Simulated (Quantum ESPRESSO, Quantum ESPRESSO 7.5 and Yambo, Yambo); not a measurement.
# CdBr2 (1T monolayer): G0W0 with Yambo, start to end

How does a plane-wave GW calculation on CdBr2 (1T monolayer) run from the first input to the gap?

Program: Quantum ESPRESSO 7.5 and Yambo 5.3.0. Level of theory: PBE and many-body steps on it, plane waves. Results are calculated unless marked as measured.

Most raw output is cut from this account.

### 1. The starting structure

The cell holds 3 atoms: 1 Cd and 2 Br. Cell: a = 4.066 Å, b = 4.066 Å, c = 15.000 Å, α = 90.0°, β = 90.0°, γ = 120.0°. Vacuum lies along c.

The structure was relaxed with PBE. The runs that relaxed it are not among those shown.

### 2. Ground state

This step: Quantum ESPRESSO 7.5; DFT, PBE, plane waves, norm-conserving pseudopotentials.

The ground-state density comes first.

Input file pw.in:

```
&control
  calculation = 'scf'
  prefix = 'x'
  outdir = 'o'
  pseudo_dir = 'pseudo'
/
&system
  ibrav = 0
  nat = 3
  ntyp = 2
  ecutwfc = 94.0
  nbnd = 32
  force_symmorphic = .true.
/
&electrons
  conv_thr = 1e-10
  electron_maxstep = 80
  mixing_beta = 0.5
/
ATOMIC_SPECIES
  Cd 112.41 Cd.upf
  Br 79.904 Br.upf
CELL_PARAMETERS angstrom
  4.0655817276 0.0000000001 0.0000000000
  -2.0327908639 3.5208970573 0.0000000000
  0.0000000000 0.0000000000 15.0000000000
ATOMIC_POSITIONS crystal
  Cd 0.0000000000 0.0000000000 0.5000000000
  Br 0.3333333333 0.6666666667 0.6043317841
  Br 0.6666666667 0.3333333333 0.3956682159
K_POINTS automatic
  9 9 1 0 0 0
```

The run is started by

```console
OMP_NUM_THREADS=1 mpirun -n 8 pw.x -nk 8 -in pw.in > pw.out
```

Wall time 23 s (8 MPI ranks of Arm Neoverse V2, shared host); peak memory 1.5 GiB; 3 min of CPU time.

Numbers from this step:

```yaml
total_energy: -12141.2463 eV
gap: 3.231 eV
k_of_the_valence_top: 0, 0, 0
k_of_the_conduction_bottom: 0, 0, 0
least_direct_gap: 3.231 eV
```

The gap is direct, at Γ.

### 3. Bands along the symmetry lines

The cheap functional maps the bands first; the places of the edges decide which points the dearer methods must see.

Input file pw.in:

```
&control
  calculation = 'bands'
  prefix = 'x'
  outdir = 'o'
  pseudo_dir = 'pseudo'
/
&system
  ibrav = 0
  nat = 3
  ntyp = 2
  ecutwfc = 94.0
  nbnd = 33
  force_symmorphic = .true.
/
&electrons
  conv_thr = 1e-9
  electron_maxstep = 80
  diago_full_acc = .true.
  diago_thr_init = 5e-6
/
ATOMIC_SPECIES
  Cd 112.41 Cd.upf
  Br 79.904 Br.upf
CELL_PARAMETERS angstrom
  4.0655817276 0.0000000001 0.0000000000
  -2.0327908639 3.5208970573 0.0000000000
  0.0000000000 0.0000000000 15.0000000000
ATOMIC_POSITIONS crystal
  Cd 0.0000000000 0.0000000000 0.5000000000
  Br 0.3333333333 0.6666666667 0.6043317841
  Br 0.6666666667 0.3333333333 0.3956682159
K_POINTS crystal
  25
  0.00000000 0.00000000 0.00000000 1
  0.06250000 0.00000000 0.00000000 1
  0.12500000 0.00000000 0.00000000 1
  0.18750000 0.00000000 0.00000000 1
  0.25000000 0.00000000 0.00000000 1
  0.31250000 0.00000000 0.00000000 1
  0.37500000 0.00000000 0.00000000 1
  0.43750000 0.00000000 0.00000000 1
  0.50000000 0.00000000 0.00000000 1
  0.47916667 0.04166667 0.00000000 1
  0.45833333 0.08333333 0.00000000 1
  0.43750000 0.12500000 0.00000000 1
  0.41666666 0.16666666 0.00000000 1
  0.39583333 0.20833333 0.00000000 1
  0.37500000 0.25000000 0.00000000 1
  0.35416666 0.29166666 0.00000000 1
  0.33333333 0.33333333 0.00000000 1
  0.29166666 0.29166666 0.00000000 1
  0.25000000 0.25000000 0.00000000 1
  0.20833333 0.20833333 0.00000000 1
  0.16666666 0.16666666 0.00000000 1
  0.12500000 0.12500000 0.00000000 1
  0.08333333 0.08333333 0.00000000 1
  0.04166667 0.04166667 0.00000000 1
  0.00000000 0.00000000 0.00000000 1
```

It took 14 s on 8 MPI ranks; peak memory 1.3 GiB.

Numbers from this step:

```
gap                        : 3.230 eV
k of the valence top       : 0.0625, 0, 0
k of the conduction bottom : 0, 0, 0
least direct gap           : 3.231 eV
```

The gap is 3.230 eV, −0.001 eV from the run before at this level.

The electronic bands at the labelled points (eV, zero at the top of the highest filled band):

```
  point  band 24  band 25  band 26  band 27  band 28  band 29  band 30  band 31
      Γ    -0.37    -0.37     0.00     0.00     3.23     5.38     6.95     7.24
halfway    -0.91    -0.83    -0.38    -0.03     4.10     6.21     7.39     7.71
      M    -1.23    -1.19    -0.22    -0.09     3.77     6.20     8.21     8.25
halfway    -1.61    -1.28    -0.34    -0.21     4.12     6.86     7.97     8.51
      K    -1.98    -1.64    -0.33    -0.33     4.36     7.56     7.56     8.96
halfway    -1.40    -0.70    -0.36    -0.21     4.25     6.84     7.05     7.89
      Γ    -0.37    -0.37     0.00     0.00     3.23     5.38     6.95     7.24
```

### 4. Empty states on the mesh, 6×6×1 mesh, 143 bands

The sums over transitions need many empty states on a uniform mesh; this step solves for them.

Input file pw.in:

```
&control
  calculation = 'nscf'
  prefix = 'x'
  outdir = 'o'
  pseudo_dir = 'pseudo'
/
&system
  ibrav = 0
  nat = 3
  ntyp = 2
  ecutwfc = 94.0
  nbnd = 143
  force_symmorphic = .true.
/
&electrons
  conv_thr = 1e-9
  electron_maxstep = 80
  diago_full_acc = .true.
  diago_thr_init = 5e-6
/
ATOMIC_SPECIES
  Cd 112.41 Cd.upf
  Br 79.904 Br.upf
CELL_PARAMETERS angstrom
  4.0655817276 0.0000000001 0.0000000000
  -2.0327908639 3.5208970573 0.0000000000
  0.0000000000 0.0000000000 15.0000000000
ATOMIC_POSITIONS crystal
  Cd 0.0000000000 0.0000000000 0.5000000000
  Br 0.3333333333 0.6666666667 0.6043317841
  Br 0.6666666667 0.3333333333 0.3956682159
K_POINTS automatic
  6 6 1 0 0 0
```

The run is started by

```console
OMP_NUM_THREADS=1 mpirun -n 8 pw.x -nk 4 -in pw.in > pw.out
```

Wall time 36 s (8 MPI ranks); peak memory 1.6 GiB.

This step gave:

```
gap                                                           : 3.231 eV
k of the valence top                                          : 0, 0, 0
k of the conduction bottom                                    : 0, 0, 0
least direct gap                                              : 3.231 eV
k points computed                                             : 7
lowest point of the top converged band, above the valence top : 40.39 eV
```

On this mesh the gap is 3.231 eV.

### 5. Conversion and set-up

This step: Yambo 5.3.0; conversion and set-up on PBE, plane waves, norm-conserving pseudopotentials.

The states are converted to the many-body program's format and the q mesh is built.

The run is started by

```console
(cd o/x.save; p2y > p2y.log; mv SAVE ../..); yambo > setup.log
```

### 6. Screening and self-energy, 6×6×1 mesh, 143 bands, screening to 108.8 eV

G0W0 replaces the xc potential by the self-energy, built once from these orbitals. Only a window of levels is corrected, while the sums run over the empty bands that the input names.

This step: G0W0 on PBE, plane waves, norm-conserving pseudopotentials.

Input file gw1.in:

```
HF_and_locXC
gw0
dyson
ppa
em1d
rim_cut
rim_w
RandQpts= 3000000
RandGvec= 100 RL
CUTGeo= "slab z"
RandGvecW= 9 RL
EXXRLvcs= 94 Ry
VXCRLvcs= 376 Ry
Chimod= "HARTREE"
% BndsRnXp
 1 | 143 |
%
NGsBlkXp= 8 Ry
% LongDrXp
 1 | 1 | 0 |
%
% GbndRnge
 1 | 143 |
%
DysSolver= "n"
ExtendOut
PPAPntXp= 27.21138 eV
% QPkrange
 1 | 1 | 26 | 29 |
%
```

The run is started by

```console
OMP_NUM_THREADS=1 mpirun -n 8 yambo -F gw1.in -J gw1 -C gw1 > gw1.log
```

This step gave:

```yaml
g0w0_gap_on_the_points_computed: 6.116 eV
starting_gap_on_the_mesh: 3.231 eV
k_of_the_valence_top: 0, 0, 0
k_of_the_conduction_bottom: 0, 0, 0
least_direct_g0w0_gap_on_the_computed_points: 6.116 eV
z_at_the_valence_top: 0.8078
z_at_the_conduction_bottom: 0.8431
```

The gap on the mesh goes from 3.23 eV to 6.12 eV, a correction of +2.89 eV.

Limits: finite bands, cutoff and mesh; no spin-orbit coupling. v1 is the top filled band, c1 the lowest empty one. The levels before and after the correction (eV, zero at the valence-band top of each column):

```
           conduction bottom  valence top
Kohn-Sham               3.23         0.00
     G0W0               6.12         0.00
```

```
             level  energy (eV)
Kohn-Sham  Γ v2-v1        0.000
Kohn-Sham     Γ c1        3.231
Kohn-Sham     Γ c2        5.381
     G0W0  Γ v2-v1        0.000
     G0W0     Γ c1        6.116
     G0W0     Γ c2        8.330
```

### 7. Where the time went

Times are wall times on the hardware named with each run, good to a factor of about two.

```
                          step     time  memory (GiB)
                  ground state     23 s           1.5
bands along the symmetry lines     14 s           1.3
      empty states on the mesh     36 s           1.6
```

### 8. Outcome

```yaml
pbe_gap: 3.23 eV, indirect (only 1 meV under the direct gap)
g0w0_gap_on_the_mesh: 6.12 eV
gw_settings: 6×6×1 mesh, 143 bands, screening to 108.8 eV, Godby-Needs plasmon pole
known_limits: not at the basis limit; no spin-orbit coupling
```

What this shows: G0W0 moves the gap on the mesh from 3.23 eV to 6.12 eV (+2.89 eV), with Z of 0.81 and 0.84 at the edges. Only 1 of the mesh's irreducible points was corrected, so a valley elsewhere could overtake. The dearest step here is «screening and self-energy». Bands and cutoff are finite, so the gap is not at the basis limit. The miss can reach some tenths of an eV and take either sign; the mesh is an error of its own. In the G0W0 run levels were corrected at 1 k point alone, so a gap called «on the mesh» is the least over those, and an edge elsewhere would be missed. The many-body steps are scalar-relativistic: spin-orbit coupling is not in them.

[Paths, hosts, dates, memory and timing lines, banners, echoed tables and standing remarks are left out of the program output.]

[Logs are printed without paths, hosts, clocks, repeated set-up lines and the standing remarks that a program may print on its own settings, such as how far it seeks lower states.]

[Runs of the session that timed out or met a known fault of the program may be left out.]

[Hosts, paths, dates, database ids (printed as entryN), source tags and the programs' standing remarks are cut or masked in the printed files.]
